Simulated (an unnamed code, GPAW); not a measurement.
# Cutoff, mesh and smearing for a 6-layer slab of Hf(0001)

Aim: the settings at which the work function of a 6-layer slab of Hf(0001) stops moving.

Main program and level: GPAW 26.7.0 and the unnamed code; unnamed-code plane waves; slab in vacuum with a dipole correction, relaxation, in the first sound run; inputs show where later runs differ.

Report form: the programs' logs are mostly left out.

## 1. The structure

The cell holds 6 atoms: 6 Hf. Its edges and angles: a = 3.200 Å, b = 3.200 Å, c = 26.656 Å, α = 90.0°, β = 90.0°, γ = 60.0°. Vacuum lies along c.

## 2. Relaxation

Forces are removed first; all later runs use this geometry. The lowest 3 atoms are held at bulk positions and keep their forces.

input.yaml reads:

```yaml
crystal:
  lattice:
    - [3.2, 0.0, 0.0]
    - [1.6, 2.7712812921, 0.0]
    - [0.0, 0.0, 26.656]
  atoms:
    - { symbol: Hf, position: [0.6666666667, 0.6666666667, 0.262605042] }
    - { symbol: Hf, position: [0.0, 0.0, 0.3575630252] }
    - { symbol: Hf, position: [0.6666666667, 0.6666666667, 0.4525210084] }
    - { symbol: Hf, position: [0.0, 0.0, 0.5474789916] }
    - { symbol: Hf, position: [0.6666666667, 0.6666666667, 0.6424369748] }
    - { symbol: Hf, position: [0.0, 0.0, 0.737394958] }
kpoints:
  mp_grid: { grid: [11, 11, 1] }
hamiltonian:
  xc: pbe
scf:
  occupations: { method: fermi_dirac, width: 0.1 }
efield:
  axis: 3
  dipole_correction: true
  ramp_width: 0.05
relax:
  f_tol: 0.02
  max_steps: 60
  constraints: [{ sites: [0, 1, 2] }]
output:
  write_potential: true
  write_density: true
  volumetric_format: npy
```

The run is started by

```bash
dft run input.yaml --threads 2 --pin off --max-ram 4096MiB --backend cpu --events-out ev --progress --plain --runs-dir out
```

Wall time 1.7 min (2 threads of Intel Xeon at 2.70GHz, shared host); peak memory 0.75 GiB.

Relaxation path:

```
step  energy less that of the first step (eV)  largest force component (eV/Å)
   1                                   0.0000                          0.6993
   2                                   0.0103                          0.9933
   3                                  -0.0515                          0.1300
   4                                  -0.0519                          0.0792
   5                                  -0.0529                          0.0039
```

Relaxation step 2 was tried and not accepted.

Forces are held to the 6 operations that the run works with; a distortion that breaks them can't arise in this run.

The atoms that moved most (Å):

| atom | dx | dy | dz | length |
| --- | --- | --- | --- | --- |
| Hf6 | 0.000 | 0.000 | -0.086 | 0.086 |
| Hf5 | 0.000 | 0.000 | 0.065 | 0.065 |
| Hf4 | 0.000 | 0.000 | -0.015 | 0.015 |

The relaxed structure:

```xyz
6
Lattice="3.2000 0.0000 0.0000 1.6000 2.7713 0.0000 0.0000 0.0000 26.6560" Properties=species:S:1:pos:R:3
Hf    3.2000    1.8475    7.0000
Hf    0.0000    0.0000    9.5312
Hf    3.2000    1.8475   12.0624
Hf    0.0000    0.0000   14.5781
Hf    3.2000    1.8475   17.1902
Hf    0.0000    0.0000   19.5703
```

Numbers from this step:

```
free energy             : -94326.3150 eV
smearing term TS        : 0.2378 eV
symmetry operations     : 6
upper work function     : 4.328 eV
lower work function     : 4.355 eV
dipole along the normal : 0.001304 e·Å
dipole field            : 9.98e-4 V/Å
vacuum level above      : 13.86 eV
vacuum level below      : 13.88 eV
```

The electrostatic potential energy of an electron (with the applied field's), less the Fermi level, planar mean oscillates, so the rows of the table below give means over windows of 2.52 Å about each position, cut where the curve ends. Its maxima inside the range that stand out by 2 % of the span (Å: eV): 8.3: -0.429, 10.8: -0.650, 13.3: -0.799, 15.8: -0.234, 18.4: -1.42. Its minima: 7.0: -13.8, 9.5: -13.5, 12.0: -13.5, 14.5: -13.5, 17.2: -13.5, 19.5: -13.7.

Table of electrostatic potential energy of an electron (with the applied field's), less the Fermi level, planar mean by z; means over each step:

```
z (Å)  electrostatic potential energy of an electron (with the applied field's), less the Fermi level, planar mean (eV)
 1.26                                                                                                              4.35
 3.78                                                                                                              4.20
 6.30                                                                                                             -5.80
 8.82                                                                                                             -7.24
11.34                                                                                                             -7.34
13.86                                                                                                             -7.44
16.38                                                                                                             -6.95
18.90                                                                                                             -8.04
21.42                                                                                                              1.57
23.94                                                                                                              4.32
26.46                                                                                                              4.33
```

The valence density, planar mean oscillates, so the rows of the table below give means over windows of 2.52 Å about each position, cut where the curve ends. Its maxima inside the range that stand out by 2 % of the span (Å: e/Å³): 7.0: 3.06, 9.5: 3.04, 12.0: 3.02, 14.5: 3.03, 17.2: 3.08, 19.5: 3.07. Its minima: 8.3: 0.193, 10.8: 0.190, 13.3: 0.191, 15.8: 0.176, 18.4: 0.224.

Valence density, planar mean against z; means over each step:

```csv
z (Å),"valence density, planar mean (e/Å³)"
1.26,1.5e-5
3.78,0.00408
6.30,1.05
8.82,1.16
11.34,1.16
13.86,1.16
16.38,1.12
18.90,1.23
21.42,0.0937
23.94,3.4e-4
26.46,0
```

The relaxation lowered the energy of the cell by 0.0529 eV.

## 3. The slab's potential

The work function is the vacuum plateau of the electrostatic potential less the Fermi level; a dipole layer lets the two faces have plateaus of their own.

This step: GPAW, PAW setups; slab in vacuum (GPAW 26.7.0).

run.py reads:

```python
import json
import numpy as np
from ase import Atoms
from gpaw import GPAW, PW

slab = Atoms(
    ['Hf', 'Hf', 'Hf', 'Hf', 'Hf', 'Hf'],
    positions=[
        [3.20000, 1.84752, 7.00000],
        [0.00000, 0.00000, 9.53120],
        [3.20000, 1.84752, 12.06240],
        [-0.00000, -0.00000, 14.57813],
        [3.20000, 1.84752, 17.19019],
        [-0.00000, -0.00000, 19.57028]],
    cell=[[3.2, 0.0, 0.0], [1.6, 2.77128, 0.0], [0.0, 0.0, 26.656]],
    pbc=[True, True, False])

slab.calc = GPAW(mode=PW(400), xc='PBE', kpts={'size': (11, 11, 1), 'gamma': True},
                 occupations={'name': 'fermi-dirac', 'width': 0.1}, nbands='140%',
                 convergence={'density': 1e-05}, maxiter=200,
                 poissonsolver={'dipolelayer': 'xy'},
                 symmetry={'tolerance': 1e-3}, txt='slab.txt')
result = {}
energy = slab.get_potential_energy()
fermi = slab.calc.get_fermi_level()
v = slab.calc.get_electrostatic_potential().mean((0, 1)) - fermi
n = slab.calc.get_pseudo_density().mean((0, 1))
L = slab.cell[2, 2]
z = np.arange(len(v)) * L / len(v)
low, high = slab.positions[:, 2].min(), slab.positions[:, 2].max()
below, above = np.interp([low - 4.8, high + 4.8], z, v)
slopes = [np.interp(x, z, np.gradient(v, z)) for x in (low - 4.8, high + 4.8)]
eps = np.array([[slab.calc.get_eigenvalues(k, s) for k in range(len(slab.calc.get_ibz_k_points()))]
                for s in range(slab.calc.get_number_of_spins())]) - fermi
top, bottom = eps[eps < 0].max(), eps[eps > 0].min()
dipole = slab.get_dipole_moment()[2]
print(f'energy {energy:.4f} eV, Fermi level {fermi:.4f} eV, dipole {dipole:.5f} e A')
print(f'potential 4.8 A off the faces, from the Fermi level: lower {below:.4f} eV, upper {above:.4f} eV')
print(f'slope of the potential there: lower {slopes[0]:.5f}, upper {slopes[1]:.5f} eV/A')
print(f'nearest levels on the mesh: {top:.4f} and {bottom:.4f} eV')
print('magnetic moment', round(slab.get_magnetic_moment(), 3))
result.update(energy=energy, fermi=fermi, dipole=dipole, below=below, above=above, slopes=slopes, edges=[top, bottom],
              z=z.tolist(), v=v.tolist(), n=n.tolist(), positions=slab.positions.tolist(),
              forces=slab.get_forces(apply_constraint=False).tolist(), moments=slab.get_magnetic_moments().tolist())
json.dump(result, open('result.json', 'w'))
```

The run is started by

```bash
OMP_NUM_THREADS=1 OPENBLAS_NUM_THREADS=1 python run.py
```

Numbers from this step:

| Property | Result |
| --- | --- |
| dipole along the normal | 7.23e-4 e·Å |
| levels nearest the Fermi level on the mesh | -0.003373, 0.02075 eV from the Fermi level |
| upper work function | 4.331 eV |
| lower work function | 4.360 eV |

The electrostatic potential energy of an electron (without an applied field's), less the Fermi level, planar mean oscillates, so the rows of the table below give means over windows of 2.51 Å about each position, cut where the curve ends. Its maxima inside the range that stand out by 2 % of the span (Å: eV): 8.3: -0.454, 10.8: -0.669, 13.3: -0.803, 15.9: -0.218, 18.3: -1.44. Its minima: 7.0: -22.8, 9.5: -22.5, 12.0: -22.6, 14.6: -22.6, 17.2: -22.6, 19.6: -22.7.

The electrostatic potential energy of an electron (without an applied field's), less the Fermi level, planar mean by z; means over each step:

```csv
z (Å),"electrostatic potential energy of an electron (without an applied field's), less the Fermi level, planar mean (eV)"
1.25,4.36
3.76,4.21
6.27,-8.18
8.79,-9.77
11.29,-9.86
13.80,-9.98
16.31,-9.34
18.82,-10.8
21.33,1.05
23.84,4.32
26.35,4.33
```

The pseudo valence density, planar mean oscillates, so the rows of the table below give means over windows of 2.56 Å about each position, cut where the curve ends. Its maxima inside the range that stand out by 2 % of the span (Å: e/Å³): 7.0: 1.17, 9.6: 1.16, 12.2: 1.14, 14.5: 1.15, 17.3: 1.15, 19.6: 1.17. Its minima: 8.3: 0.193, 10.9: 0.192, 13.2: 0.194, 16.0: 0.178, 18.3: 0.224.

Table of pseudo valence density, planar mean by z; means over each step:

```
z (Å)  pseudo valence density, planar mean (e/Å³)
 1.28                                      1.7e-5
 3.84                                     0.00479
 6.40                                       0.467
 8.96                                       0.533
11.52                                       0.533
14.08                                       0.533
16.64                                       0.524
19.20                                       0.543
21.76                                      0.0335
24.32                                      1.5e-4
```

Force by atom:

```csv
atom,x (eV/Å),y (eV/Å),z (eV/Å),size
Hf1,0.000,0.000,0.543,0.543
Hf2,0.000,0.000,-0.729,0.729
Hf3,0.000,0.000,0.176,0.176
Hf4,0.000,0.000,0.001,0.001
Hf5,0.000,0.000,-0.016,0.016
Hf6,0.000,0.000,0.020,0.020
```

The potential is flat to 0.003 eV/Å where it is read, so the vacuum is wide enough. The geometry is the other program's minimum; here the largest force on a free atom is 0.020 eV/Å.

## 4. Cutoff 200

The cutoff limits how sharply the smooth valence waves can vary, which tells mostly near the atoms.

run.py, as its differences from that of step 3:

```diff
@@ -17,3 +17,3 @@
 
-slab.calc = GPAW(mode=PW(400), xc='PBE', kpts={'size': (11, 11, 1), 'gamma': True},
+slab.calc = GPAW(mode=PW(200), xc='PBE', kpts={'size': (11, 11, 1), 'gamma': True},
                  occupations={'name': 'fermi-dirac', 'width': 0.1}, nbands='140%',
```

The run finished. A setting was moved off its sound value on purpose, so it serves as a test and not as the result.

The fault put into the input: a cutoff under that of the base run: the energy of the cell lies 3.0 eV from the base value (ecut = 200).

Side by side:

```
                quantity  this run  sound run  difference
upper work function (eV)    4.3336     4.3313     0.00227
lower work function (eV)    4.3611     4.3597     0.00140
```

## 5. Cutoff 300

run.py, as its differences from that of step 4:

```diff
@@ -17,3 +17,3 @@
 
-slab.calc = GPAW(mode=PW(200), xc='PBE', kpts={'size': (11, 11, 1), 'gamma': True},
+slab.calc = GPAW(mode=PW(300), xc='PBE', kpts={'size': (11, 11, 1), 'gamma': True},
                  occupations={'name': 'fermi-dirac', 'width': 0.1}, nbands='140%',
```

The run finished. A setting was moved off its sound value on purpose, so it serves as a test and not as the result.

The fault put into the input: a cutoff under that of the base run: the energy of the cell lies 0.35 eV from the base value (ecut = 300).

Side by side:

```csv
quantity,this run,sound run,difference
upper work function (eV),4.3340,4.3313,0.00261
lower work function (eV),4.3611,4.3597,0.00143
```

## 6. Cutoff 700: ecut = 700

run.py, as its differences from that of step 5:

```diff
@@ -17,3 +17,3 @@
 
-slab.calc = GPAW(mode=PW(300), xc='PBE', kpts={'size': (11, 11, 1), 'gamma': True},
+slab.calc = GPAW(mode=PW(700), xc='PBE', kpts={'size': (11, 11, 1), 'gamma': True},
                  occupations={'name': 'fermi-dirac', 'width': 0.1}, nbands='140%',
```

This step gave:

* dipole along the normal: 6.80e-4 e·Å
* levels nearest the Fermi level on the mesh: -0.003321, 0.02075 eV from the Fermi level
* upper work function: 4.332 eV
* lower work function: 4.359 eV

The electrostatic potential energy of an electron (without an applied field's), less the Fermi level, planar mean oscillates, so the rows of the table below give means over windows of 2.54 Å about each position, cut where the curve ends. Its maxima inside the range that stand out by 2 % of the span (Å: eV): 8.3: -0.417, 10.8: -0.655, 13.3: -0.803, 15.9: -0.281, 18.4: -1.42. Its minima: 7.1: -22.6, 9.5: -22.6, 12.1: -22.6, 14.6: -22.6, 17.2: -22.6, 19.5: -22.6.

The electrostatic potential energy of an electron (without an applied field's), less the Fermi level, planar mean by z; means over each step:

z (Å), electrostatic potential energy of an electron (without an applied field's), less the Fermi level, planar mean (eV) and a bar from the least value:
```
     1.27        4.4 ##############################
     3.81        4.2 ##############################
     6.35       -8.5 ####
     8.89       -9.8 #
    11.43       -9.9 #
    13.97      -10.0 #
    16.51       -9.5 ##
    19.05      -10.4 
    21.59        2.3 ##########################
    24.13        4.3 ##############################
```

Pseudo valence density, planar mean against z:

z (Å), pseudo valence density, planar mean (e/Å³) and a bar:
```
      2.5       0.00 
      3.0       0.00 
      3.5       0.00 
      4.0       0.00 
      4.5       0.01 
      5.0       0.02 #
      5.5       0.05 #
      6.0       0.15 ####
      6.5       0.53 ##############
      7.0       1.17 ##############################
      7.5       0.55 ##############
      8.0       0.22 ######
      8.5       0.22 ######
      9.0       0.51 #############
      9.5       1.16 ##############################
     10.0       0.58 ###############
     10.5       0.23 ######
     11.0       0.21 #####
     11.5       0.48 ############
     12.0       1.14 #############################
     12.5       0.64 ################
     13.0       0.23 ######
     13.5       0.20 #####
     14.0       0.46 ############
     14.5       1.13 #############################
     15.0       0.66 #################
     15.5       0.23 ######
     16.0       0.18 #####
     16.5       0.35 #########
     17.0       1.02 ##########################
     17.5       0.84 ######################
     18.0       0.31 ########
     18.5       0.23 ######
     19.0       0.48 ############
     19.5       1.15 ##############################
     20.0       0.64 ################
     20.5       0.18 #####
     21.0       0.06 #
     21.5       0.02 #
     22.0       0.01 
     22.5       0.00 
     23.0       0.00 
     23.5       0.00 
     24.0       0.00
```

Force by atom:

```
atom  x (eV/Å)  y (eV/Å)  z (eV/Å)   size
 Hf1     0.000     0.000     0.546  0.546
 Hf2     0.000     0.000    -0.729  0.729
 Hf3     0.000     0.000     0.176  0.176
 Hf4     0.000     0.000     0.001  0.001
 Hf5     0.000     0.000    -0.016  0.016
 Hf6     0.000     0.000     0.022  0.022
```

The upper face's work function is 4.332 eV, against 4.331 eV in the first plane-wave PBE run at this geometry.

## 7. K mesh 4×4

The mesh in the plane samples the bands: a metal's Fermi level needs it dense, and band edges must lie on it.

run.py, as its differences from that of step 6:

```diff
@@ -17,3 +17,3 @@
 
-slab.calc = GPAW(mode=PW(700), xc='PBE', kpts={'size': (11, 11, 1), 'gamma': True},
+slab.calc = GPAW(mode=PW(400), xc='PBE', kpts={'size': (4, 4, 1), 'gamma': True},
                  occupations={'name': 'fermi-dirac', 'width': 0.1}, nbands='140%',
```

The run finished with changed settings (kpts = [4, 4]); it serves as a test.

Side by side:

```
                quantity  this run  sound run  difference
upper work function (eV)    4.3357     4.3313     0.00435
lower work function (eV)    4.3216     4.3597     -0.0381
```

The two runs differ clearly in the lower work function: 4.32 eV against 4.36 eV.

## 8. K mesh 7×7

run.py, as its differences from that of step 7:

```diff
@@ -17,3 +17,3 @@
 
-slab.calc = GPAW(mode=PW(400), xc='PBE', kpts={'size': (4, 4, 1), 'gamma': True},
+slab.calc = GPAW(mode=PW(400), xc='PBE', kpts={'size': (7, 7, 1), 'gamma': True},
                  occupations={'name': 'fermi-dirac', 'width': 0.1}, nbands='140%',
```

The run finished with changed settings (kpts = [7, 7]); it serves as a test.

The two runs compared:

```csv
quantity,this run,sound run,difference
upper work function (eV),4.3641,4.3313,0.0327
lower work function (eV),4.3758,4.3597,0.0161
```

The two runs differ clearly in the upper work function: 4.36 eV against 4.33 eV.

## 9. K mesh 16×16: kpts = [16, 16]

run.py, as its differences from that of step 8:

```diff
@@ -17,3 +17,3 @@
 
-slab.calc = GPAW(mode=PW(400), xc='PBE', kpts={'size': (7, 7, 1), 'gamma': True},
+slab.calc = GPAW(mode=PW(400), xc='PBE', kpts={'size': (16, 16, 1), 'gamma': True},
                  occupations={'name': 'fermi-dirac', 'width': 0.1}, nbands='140%',
```

This step gave:

| Quantity | Value |
| --- | --- |
| dipole along the normal | 6.20e-4 e·Å |
| levels nearest the Fermi level on the mesh | -0.01036, 0.003411 eV from the Fermi level |
| upper work function | 4.335 eV |
| lower work function | 4.361 eV |

The electrostatic potential energy of an electron (without an applied field's), less the Fermi level, planar mean oscillates, so the rows of the table below give means over windows of 2.51 Å about each position, cut where the curve ends. Its maxima inside the range that stand out by 2 % of the span (Å: eV): 8.3: -0.459, 10.8: -0.669, 13.3: -0.805, 15.9: -0.217, 18.3: -1.44. Its minima: 7.0: -22.8, 9.5: -22.5, 12.0: -22.6, 14.6: -22.6, 17.2: -22.6, 19.6: -22.7.

Electrostatic potential energy of an electron (without an applied field's), less the Fermi level, planar mean against z; means over each step:

| z (Å) | electrostatic potential energy of an electron (without an applied field's), less the Fermi level, planar mean (eV) |
| --- | --- |
| 1.25 | 4.36 |
| 3.76 | 4.21 |
| 6.27 | -8.18 |
| 8.79 | -9.77 |
| 11.29 | -9.86 |
| 13.80 | -9.98 |
| 16.31 | -9.33 |
| 18.82 | -10.8 |
| 21.33 | 1.06 |
| 23.84 | 4.32 |
| 26.35 | 4.34 |

The upper face's work function is 4.335 eV, against 4.331 eV in the first plane-wave PBE run at this geometry.

(Continued in part 2 of 2.)

[Logs are printed without paths, hosts, clocks, repeated set-up lines and the standing remarks that a program may print on its own settings, such as how far it seeks lower states.]

[Hosts, paths, dates, database ids (printed as entryN), source tags and the programs' standing remarks are cut or masked in the printed files.]
